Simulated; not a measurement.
# 1T-SiSe2 monolayer in a perpendicular field

Wanted: the out-of-plane response of the 1T-SiSe2 monolayer. A positive field points along +c.

Calculated with an electronic-structure code; plane-wave DFT, PBE-D3(BJ), built-in PAW (set soft_1); PAW set soft_1.

## Step 1: The starting structure

The cell holds 3 atoms: 2 Se and 1 Si. Its edges and angles: a = 3.510 Å, b = 3.510 Å, c = 34.608 Å, α = 90.0°, β = 90.0°, γ = 120.0°. Vacuum lies along c.

## Step 2: Relaxation

The starting cell is a guess, so the in-plane lattice and the atoms are relaxed first, with the slab cut off from its images along the normal.

Input file input.yaml:

```yaml
crystal:
  lattice:
    - [3.51, 0.0, 0.0]
    - [-1.755, 3.0397491673, 0.0]
    - [0.0, 0.0, 34.6080497768]
  atoms:
    - { symbol: Se, position: [0.6666666667, 0.3333333333, 0.4738781904] }
    - { symbol: Si, position: [0.0, 0.0, 0.5] }
    - { symbol: Se, position: [0.3333333333, 0.6666666667, 0.5261218096] }
  periodic: [true, true, false]
kpoints:
  mp_grid: { grid: [12, 12, 1] }
hamiltonian:
  xc: pbe
  dispersion: d3bj
  pseudopotentials: { kind: paw, paw: { folder: soft_1 } }
scf:
  occupations: { method: fermi_dirac, width: 0.05 }
  convergence: { dr2_threshold: 1.0e-09 }
relax:
  f_tol: 0.004
  max_steps: 90
  cell: {}
output:
  write_potential: true
  write_density: true
  volumetric_format: npy
```

Run with:

```console
$ dft run input.yaml --threads 2 --pin off --max-ram 3072MiB --backend cpu --events-out ev --progress --plain --runs-dir out
```

Numbers of over 12 decimals in the logs are rounded to 6 here.

Output:

```text
Warning: relax.cell: scf.convergence.dr2_threshold = 1e-9 eV is looser than the 2.15161669007e-10 eV advised for a relaxation that steers and ends on the stress (1e-10 eV for each atom of the cell: 3, times the square of relax.cell.stress_2d_tol = 0.05 N/m over 11.8 Å (the atoms' height at the walk's start and 5 Å past either face), 4.234e-2 GPa, over a crystal's default 0.05). What an SCF threshold leaves in a stress goes as its square root, and in the free energy as the threshold itself, and one threshold admits the most on a small cell: [figures from the program's tests cut] Set scf.convergence.dr2_threshold to 2.15161669007e-10 eV or tighter. [rest of the remark cut]
Engine: dft, aarch64-unknown-linux-gnu
Pseudopotentials: kind: paw
Pseudopotential: Se, paw, valence charge 16, recommended cutoff 420 eV (normal), soft_1/Se.paw
Pseudopotential: Si, paw, valence charge 4, recommended cutoff 420 eV (normal), soft_1/Si.paw
Functional definition: PBE
  parameter kappa = 0.804
  parameter beta = 0.066725
  exchange = pbe_x(kappa = kappa, mu = beta*pi^2/3)
  correlation = pbe_c(beta = beta)
Crystal: 3 atoms, lattice volume = 369.251 Å³
Basis set: ecut = 420 eV, 7165 PW (Γ), exchange–correlation on 48×48×480 points (8 copies of the dense FFT grid, shifted against one another)
Bands: 22, of which v1, the nominal top of the filled ones, is band 18 counted from 1 (17 counted from 0)
Symmetry: 12 space group operations
Space group: P-3m1 (ITA 164), of the structure as read, at distance tolerance 7.2e-5 Å
k-points: 19 of 144
Non-local potential: Se, projectors of the file, l = 0: 2, l = 1: 2, l = 2: 3, l = 3: 1
Non-local potential: Si, projectors of the file, l = 0: 2, l = 1: 2, l = 2: 1
PAW form: soft (Blöchl's): semilocal exchange-correlation on the pseudo side does not see the compensation charge
PAW one-centre angular grid: Se, 590 points (default); XC on 64 Gauss nodes
PAW one-centre angular grid: Si, 110 points (default); XC on 64 Gauss nodes
Initial density: superposition of atomic densities (neutral atoms: chi_scale 0, normalization atom)
Initial wavefunctions: pseudopotential atomic-orbital guess
Functional: x = pbe(κ = 0.804, μ = 0.219515), c = pbe(β = 0.066725)
SCF iter   1: F=—  HF=-11572.437934 eV  |F-HF|=—  |Δ(HF+E_count)|=         —  Δρ=1.68e-2  dr2=1.17e0  ethr=3.10e-3  ⟨swp⟩=14.5  Hψ=3542  notcnv=0
preconditioner: auto → Resta (q_TF=auto, 1.851 Å⁻¹)  ε∞=1.4  [insulator: Δε(μ)=0.854 eV  Ē_g=11.546 eV  σ=0.050 eV  W_gap=1.00  n_scr=20 (ndim 8)  ℏωp=7.7 eV  f_vac=0.824  D(μ)=0.00/eV (n_scr^D=0)  ε∞_Penn≈1.4  vacuum switching on, ρ_ref=9.7e-3 e/Å³]
SCF iter   2: F=—  HF=-11572.127663 eV  |F-HF|=—  |Δ(HF+E_count)|=   3.10e-1  Δρ=7.63e-3  dr2=1.40e-1  ethr=3.10e-3  ⟨swp⟩=4.2  Hψ=969  notcnv=0
SCF iter   3: F=—  HF=-11572.103047 eV  |F-HF|=—  |Δ(HF+E_count)|=   2.46e-2  Δρ=2.67e-3  dr2=2.49e-2  ethr=3.90e-4  ⟨swp⟩=3.1  Hψ=802  notcnv=0
SCF iter   4: F=—  HF=-11572.098958 eV  |F-HF|=—  |Δ(HF+E_count)|=   4.09e-3  Δρ=3.81e-4  dr2=1.26e-3  ethr=6.91e-5  ⟨swp⟩=3.3  Hψ=837  notcnv=0
SCF iter   5: F=—  HF=-11572.098627 eV  |F-HF|=—  |Δ(HF+E_count)|=   3.32e-4  Δρ=1.45e-4  dr2=3.68e-5  ethr=3.49e-6  ⟨swp⟩=4.2  Hψ=889  notcnv=0
SCF iter   6: F=—  HF=-11572.098672 eV  |F-HF|=—  |Δ(HF+E_count)|=   4.54e-5  Δρ=2.19e-5  dr2=1.98e-6  ethr=1.02e-7  ⟨swp⟩=3.3  Hψ=906  notcnv=0
SCF iter   7: F=—  HF=-11572.098689 eV  |F-HF|=—  |Δ(HF+E_count)|=   1.73e-5  Δρ=6.51e-6  dr2=2.03e-7  ethr=5.50e-9  ⟨swp⟩=3.3  Hψ=918  notcnv=0
SCF iter   8: F=—  HF=-11572.098689 eV  |F-HF|=—  |Δ(HF+E_count)|=   9.18e-8  Δρ=1.14e-6  dr2=4.04e-9  ethr=5.63e-10  ⟨swp⟩=3.1  Hψ=928  notcnv=0
SCF iter   9: F=—  HF=-11572.098689 eV  |F-HF|=—  |Δ(HF+E_count)|=   6.98e-9  Δρ=3.83e-7  dr2=1.05e-9  ethr=2.78e-12  ⟨swp⟩=14.4  Hψ=3708  notcnv=0
SCF iter  10: F=-11572.098689 eV  HF=-11572.098689 eV  |F-HF|=1.89e-10  |Δ(HF+E_count)|=  2.96e-10  Δρ=4.70e-8  dr2=2.27e-11  ethr=2.78e-12  ⟨swp⟩=10.8  Hψ=2684  notcnv=0
SCF 1 converged in 10 iterations: F = -11572.098689 eV  dr2 = 2.27e-11
  greatest PAW one-centre occupation: 1.000 electrons in one spin orbital (limit 2), on the Se atom at site 2 (counted from 0), in its partial waves of l = 2
relax step   1: F+E_penalty+E_count = -11572.09868906 eV  Δ(F+E_penalty+E_count) = +0.000e0 eV  max|allowed force component| = 6.889e0 eV/Å  Δτ_max = 0.0000 Å  P = +23.739 N/m  Ω = 369.251 Å³  fix = [c, alpha, beta]  reactions: c +0.000 N/m  (10 SCF iters, accepted)
Crystal: 3 atoms, lattice volume = 374.985 Å³
Basis set: ecut = 420 eV, 7273 PW (Γ), exchange–correlation on 48×48×480 points (8 copies of the dense FFT grid, shifted against one another)
Initial density: handed on by an earlier stage of this run
Initial wavefunctions: those handed on with the density
iter 1 solved again at ethr=7.12e-4 eV; its pass at ethr=3.10e-3 eV (dr2=2.56e-1 eV) is discarded
SCF iter   1: F=—  HF=-11574.465327 eV  |F-HF|=—  |Δ(HF+E_count)|=         —  Δρ=6.09e-3  dr2=2.50e-1  ethr=7.12e-4  ⟨swp⟩=1.7  Hψ=3396  notcnv=0
preconditioner: auto → Resta (q_TF=auto, 1.846 Å⁻¹)  ε∞=1.5  [insulator: Δε(μ)=1.109 eV  Ē_g=10.846 eV  σ=0.050 eV  W_gap=1.00  n_scr=20 (ndim 8)  ℏωp=7.7 eV  f_vac=0.819  D(μ)=0.00/eV (n_scr^D=0)  ε∞_Penn≈1.5  vacuum switching on, ρ_ref=8.5e-3 e/Å³]
SCF iter   2: F=—  HF=-11574.403173 eV  |F-HF|=—  |Δ(HF+E_count)|=   6.22e-2  Δρ=2.28e-3  dr2=1.89e-2  ethr=6.94e-4  ⟨swp⟩=4.7  Hψ=925  notcnv=0
SCF iter   3: F=—  HF=-11574.398191 eV  |F-HF|=—  |Δ(HF+E_count)|=   4.98e-3  Δρ=1.15e-3  dr2=2.32e-3  ethr=5.24e-5  ⟨swp⟩=3.2  Hψ=904  notcnv=0
SCF iter   4: F=—  HF=-11574.398591 eV  |F-HF|=—  |Δ(HF+E_count)|=   4.00e-4  Δρ=2.73e-4  dr2=1.31e-4  ethr=6.45e-6  ⟨swp⟩=3.7  Hψ=1068  notcnv=0
SCF iter   5: F=—  HF=-11574.398679 eV  |F-HF|=—  |Δ(HF+E_count)|=   8.82e-5  Δρ=3.68e-5  dr2=2.43e-6  ethr=3.65e-7  ⟨swp⟩=3.2  Hψ=909  notcnv=0
SCF iter   6: F=—  HF=-11574.398686 eV  |F-HF|=—  |Δ(HF+E_count)|=   7.25e-6  Δρ=8.80e-6  dr2=3.66e-7  ethr=6.75e-9  ⟨swp⟩=3.3  Hψ=924  notcnv=0
SCF iter   7: F=—  HF=-11574.398686 eV  |F-HF|=—  |Δ(HF+E_count)|=   1.95e-7  Δρ=2.73e-6  dr2=1.94e-8  ethr=1.02e-9  ⟨swp⟩=3.0  Hψ=929  notcnv=0
SCF iter   8: F=—  HF=-11574.398686 eV  |F-HF|=—  |Δ(HF+E_count)|=   2.40e-8  Δρ=5.62e-7  dr2=1.48e-9  ethr=5.40e-11  ⟨swp⟩=3.4  Hψ=796  notcnv=0
SCF iter   9: F=-11574.398686 eV  HF=-11574.398686 eV  |F-HF|=1.82e-10  |Δ(HF+E_count)|=   1.32e-9  Δρ=1.04e-7  dr2=2.31e-11  ethr=2.78e-12  ⟨swp⟩=12.5  Hψ=3044  notcnv=0
SCF 2 converged in 9 iterations: F = -11574.398686 eV  dr2 = 2.31e-11
[...]
iter 1 solved again at ethr=2.94e-4 eV; its pass at ethr=3.10e-3 eV (dr2=1.06e-1 eV) is discarded
SCF iter   1: F=—  HF=-11575.570357 eV  |F-HF|=—  |Δ(HF+E_count)|=         —  Δρ=5.16e-3  dr2=1.04e-1  ethr=2.94e-4  ⟨swp⟩=2.3  Hψ=3288  notcnv=0
preconditioner: auto → Resta (q_TF=auto, 1.848 Å⁻¹)  ε∞=1.5  [insulator: Δε(μ)=0.952 eV  Ē_g=10.393 eV  σ=0.050 eV  W_gap=1.00  n_scr=20 (ndim 8)  ℏωp=7.7 eV  f_vac=0.807  D(μ)=0.00/eV (n_scr^D=0)  ε∞_Penn≈1.5  vacuum switching on, ρ_ref=7.8e-3 e/Å³]
SCF iter   2: F=—  HF=-11575.547597 eV  |F-HF|=—  |Δ(HF+E_count)|=   2.28e-2  Δρ=2.11e-3  dr2=1.52e-2  ethr=2.89e-4  ⟨swp⟩=4.2  Hψ=755  notcnv=0
SCF iter   3: F=—  HF=-11575.544962 eV  |F-HF|=—  |Δ(HF+E_count)|=   2.64e-3  Δρ=1.08e-3  dr2=3.62e-3  ethr=4.21e-5  ⟨swp⟩=3.3  Hψ=861  notcnv=0
SCF iter   4: F=—  HF=-11575.544930 eV  |F-HF|=—  |Δ(HF+E_count)|=   3.18e-5  Δρ=2.54e-4  dr2=1.33e-4  ethr=1.00e-5  ⟨swp⟩=3.0  Hψ=720  notcnv=0
SCF iter   5: F=—  HF=-11575.544964 eV  |F-HF|=—  |Δ(HF+E_count)|=   3.37e-5  Δρ=4.46e-5  dr2=7.64e-6  ethr=3.70e-7  ⟨swp⟩=3.4  Hψ=801  notcnv=0
SCF iter   6: F=—  HF=-11575.544947 eV  |F-HF|=—  |Δ(HF+E_count)|=   1.64e-5  Δρ=7.24e-6  dr2=1.81e-7  ethr=2.12e-8  ⟨swp⟩=2.9  Hψ=885  notcnv=0
SCF iter   7: F=—  HF=-11575.544964 eV  |F-HF|=—  |Δ(HF+E_count)|=   1.70e-5  Δρ=2.61e-6  dr2=1.75e-8  ethr=5.02e-10  ⟨swp⟩=3.5  Hψ=965  notcnv=0
SCF iter   8: F=—  HF=-11575.544964 eV  |F-HF|=—  |Δ(HF+E_count)|=   3.41e-8  Δρ=7.19e-7  dr2=1.66e-9  ethr=4.85e-11  ⟨swp⟩=4.0  Hψ=1037  notcnv=0
SCF iter   9: F=-11575.544964 eV  HF=-11575.544964 eV  |F-HF|=3.02e-10  |Δ(HF+E_count)|=   1.96e-9  Δρ=6.52e-8  dr2=2.15e-11  ethr=2.78e-12  ⟨swp⟩=11.4  Hψ=2904  notcnv=0
SCF 3 converged in 9 iterations: F = -11575.544964 eV  dr2 = 2.15e-11
relax step   3: F+E_penalty+E_count = -11575.54496433 eV  Δ(F+E_penalty+E_count) = -1.146e0 eV  max|allowed force component| = 1.781e0 eV/Å  Δτ_max = 0.1946 Å  P = +1.184 N/m  Ω = 372.759 Å³  energy of the carried Pulay correction = -8.994e-5 eV  fix = [c, alpha, beta]  reactions: c +0.000 N/m  (9 SCF iters, accepted)
[...]
relax step   4: F+E_penalty+E_count = -11575.75989460 eV  Δ(F+E_penalty+E_count) = -2.149e-1 eV  max|allowed force component| = 6.026e-1 eV/Å  Δτ_max = 0.1959 Å  P = +0.949 N/m  Ω = 353.052 Å³  energy of the carried Pulay correction = +4.267e-4 eV  fix = [c, alpha, beta]  reactions: c +0.000 N/m  (8 SCF iters, accepted)
[...]
relax step   5: F+E_penalty+E_count = -11575.79759798 eV  Δ(F+E_penalty+E_count) = -3.770e-2 eV  max|allowed force component| = 7.492e-2 eV/Å  Δτ_max = 0.0574 Å  P = +0.105 N/m  Ω = 361.500 Å³  energy of the carried Pulay correction = +2.018e-4 eV  fix = [c, alpha, beta]  reactions: c +0.000 N/m  (8 SCF iters, accepted)
[...]
relax step   6: F+E_penalty+E_count = -11575.79799618 eV  Δ(F+E_penalty+E_count) = -3.982e-4 eV  max|allowed force component| = 4.494e-3 eV/Å  Δτ_max = 0.0055 Å  P = -0.024 N/m  Ω = 361.743 Å³  energy of the carried Pulay correction = +1.954e-4 eV  fix = [c, alpha, beta]  reactions: c -0.000 N/m  (6 SCF iters, accepted)
[...]
relax step   7: F+E_penalty+E_count = -11575.79800227 eV  Δ(F+E_penalty+E_count) = -6.089e-6 eV  max|allowed force component| = 4.578e-5 eV/Å  Δτ_max = 0.0002 Å  P = -0.002 N/m  Ω = 361.640 Å³  energy of the carried Pulay correction = +1.981e-4 eV  fix = [c, alpha, beta]  reactions: c -0.000 N/m  (5 SCF iters, accepted)
Initial wavefunctions: pseudopotential atomic-orbital guess (no wavefunctions were taken with the density)
iter 1 solved again at ethr=5.49e-7 eV; its pass at ethr=3.10e-3 eV (dr2=1.98e-4 eV) is discarded
SCF iter   1: F=—  HF=-11575.797917 eV  |F-HF|=—  |Δ(HF+E_count)|=         —  Δρ=6.33e-6  dr2=3.57e-8  ethr=5.49e-7  ⟨swp⟩=5.5  Hψ=4790  notcnv=0
eigensolver tolerance schedule: the retry pair's looser diagonalisation over-reported the residual by 5537.46 of it (diagonalisation noise at 51.79 of the residual, at the tolerance the schedule requests for it); recorded, not acted on — ethr = c·dr2/N_el stays at c = 1.0e-1
SCF iter   2: F=—  HF=-11575.797916 eV  |F-HF|=—  |Δ(HF+E_count)|=   1.51e-6  Δρ=3.16e-6  dr2=1.59e-8  ethr=9.91e-11  ⟨swp⟩=5.5  Hψ=1449  notcnv=0
SCF iter   3: F=—  HF=-11575.797916 eV  |F-HF|=—  |Δ(HF+E_count)|=   6.45e-9  Δρ=1.44e-6  dr2=9.06e-9  ethr=4.42e-11  ⟨swp⟩=2.8  Hψ=631  notcnv=0
SCF iter   4: F=-11575.797916 eV  HF=-11575.797916 eV  |F-HF|=3.47e-10  |Δ(HF+E_count)|=  9.06e-10  Δρ=4.07e-7  dr2=1.89e-10  ethr=2.78e-12  ⟨swp⟩=15.2  Hψ=3786  notcnv=0
SCF 8 converged in 4 iterations: F = -11575.797916 eV  dr2 = 1.89e-10
relax step   8: F+E_penalty+E_count = -11575.79791559 eV  Δ(F+E_penalty+E_count) = +8.668e-5 eV  max|allowed force component| = 7.766e-5 eV/Å  Δτ_max = 0.0000 Å  P = -0.009 N/m  Ω = 361.640 Å³  fix = [c, alpha, beta]  reactions: c -0.000 N/m  stress off target by 9.41e-3 N/m on what of the cell is left free  SCF on the basis re-selected at this cell (its energy is not comparable with the rows above)  (4 SCF iters)
basis re-selected at this cell: Δ(F+E_penalty+E_count) = +8.668e-5 eV, ΔP = -0.008 N/m vs the last step (what re-selecting the basis moved, of the pressure what is left beyond the Pulay correction that the steps carried, after the strain that the cell walked since its last selection, with what the two solves' SCF thresholds leave and, on support functions, any second-order correction that the steps lacked; it is no m [...]
SCF converged after 4 iterations
Free energy (F): -11575.797916 eV
Harris-Foulkes:  -11575.797916 eV  (|F-HF|=3.47e-10)
Internal energy: -11575.797498 eV  (E = F + TS)
E sigma→0 (E₀):  -11575.797707 eV
Entropy (-TS):   -0.000418 eV (-0.139 meV/atom)
Fermi energy:    -5.313952 eV
--- Per-component energies (eV) ---
  E_band       = -1233.705168
  E_kinetic    = 265.521554
  E_local      = -83878.053763  (includes V_loc(G=0)·N_el)
  E_nonlocal   = -688.309648
  E_hartree    = 41837.381366
  E_xc         = -227.783459
  E_vxc        = -230.135571  (∫ρ·V_xc dr)
  E_paw        = -4771.256166  (= ΣΔE_a)
  E_vpaw       = -377.491131  (= ΣTr[D̂ρ^β])
  E_aug_tail   = -0.000721  (compensation charges beyond the density's cutoff)
  E_ewald      = 35887.525432
  E_disp       = -0.822094  (pairwise vdW)
  E_smearing   = -0.000418  (= −TS)
  E_closure    = 0.000000  (closes the sum)
  Σ components = -11575.797916   (vs F -11575.797916, Δ=0.00e0)
--- Forces (eV/Å), atoms counted from 1 ---
  atom   1  Se     0.00000000     0.00000000    -0.00007766
  atom   2  Si     0.00000000     0.00000000     0.00000000
  atom   3  Se     0.00000000    -0.00000000     0.00007766
  max |Σ_I F_I| component: 2.63e-31 eV/Å
--- 2D stress c σ (N/m, compression-positive) ---
       -0.009411      -0.000000       0.000000
        0.000000      -0.009411      -0.000000
        0.000000      -0.000000      -0.000000
  P = ½ c Tr σ = -0.0094 N/m
--- Band table (eV; the first three rows and the last of 19) ---
  k-point 0: bands = [... 14 lower, -6.0629, -6.0629, -5.8805, -5.8805, -3.1903, -1.9679, -1.1938, -1.1938]
  k-point 1: bands = [... 14 lower, -7.0347, -6.5578, -6.2300, -5.6078, -2.6635, -1.6365, -1.1506, -1.0190]
  k-point 2: bands = [... 14 lower, -7.2567, -7.1811, -6.9608, -5.5734, -2.8096, -1.3972, -0.5473, -0.2403]
  k-point 18: bands = [... 14 lower, -10.4299, -10.0155, -6.8895, -6.8895, -3.5678, -0.0986, -0.0986, 0.9798]
  the weakly bound empty levels are not read free of the cell's end (no_gap_told)
--- Relaxed structure (7 steps of the walk, 7 accepted, 1 SCFs on fresh bases) ---
  F+E_penalty+E_count = -11575.79791559 eV   max|allowed force component| = 7.766e-5 eV/Å   (the final SCF, on the basis selected at the relaxed cell)
  cell:  # Å, volume = 361.6395 Å³
    - [3.473634, 0, 0]
    - [-1.736817, 3.008255, 0]
    - [0, 0, 34.6080497768]
  atoms:
    - { symbol: Se, position: [0.666667, 0.333333, 0.458466] }
    - { symbol: Si, position: [0, 0, 0.500000] }
    - { symbol: Se, position: [0.333333, 0.666667, 0.541534] }
```

The job ended after 35 s (2 threads of Arm Neoverse V1, shared host; peak memory 0.59 GiB; 70 s of CPU time).

Relaxation path:

```csv
step,energy less that of the first step (eV),largest force component (eV/Å),volume (Å³)
1,0.0000,6.8889,369.25
2,-2.3000,4.1430,374.99
3,-3.4463,1.7809,372.76
4,-3.6612,0.6027,353.05
5,-3.6989,0.0749,361.50
6,-3.6993,0.0045,361.74
7,-3.6993,0.0000,361.64
8*,-3.6992,0.0001,361.64
```

Relaxation steps marked * repeat the geometry before them on a plane-wave basis chosen anew for their cell, so energy and pressure can jump there.

Forces are held to the 12 operations that the run works with; a distortion that breaks them can't arise in this run.

```csv
cell as run,before,after,change
a (Å),3.510,3.474,-1.0 %
b (Å),3.510,3.474,-1.0 %
```

The atoms that moved most (Å, along periodic axes as changes of fractional coordinates times the final cell, across vacuum about the mean position):

```csv
atom,dx,dy,dz,length
Se1,0.000,0.000,-0.533,0.533
Se3,0.000,0.000,0.533,0.533
```

Final coordinates:

```xyz
3
Lattice="3.4736 0.0000 0.0000 -1.7368 3.0083 0.0000 0.0000 0.0000 34.6080" Properties=species:S:1:pos:R:3
Se    1.7368    1.0028   15.8666
Si    0.0000    0.0000   17.3040
Se    0.0000    2.0055   18.7415
```

This step gave:

| Property | Result |
| --- | --- |
| energy at zero smearing | -11575.7977 eV |

The lattice constant a goes from 3.510 to 3.474 Å.

(Continued in part 2 of 2.)

[Logs are printed without paths, hosts, clocks, repeated set-up lines and the standing remarks that a program may print on its own settings, such as how far it seeks lower states.]

[Hosts, paths, dates, database ids (printed as entryN), source tags and the programs' standing remarks are cut or masked in the printed files.]

[Maps of the electrostatic potential energy from the program leave out the sawtooth potential of an applied field or a dipole correction, so their vacuum need not be flat; planar profiles and work functions include it.]
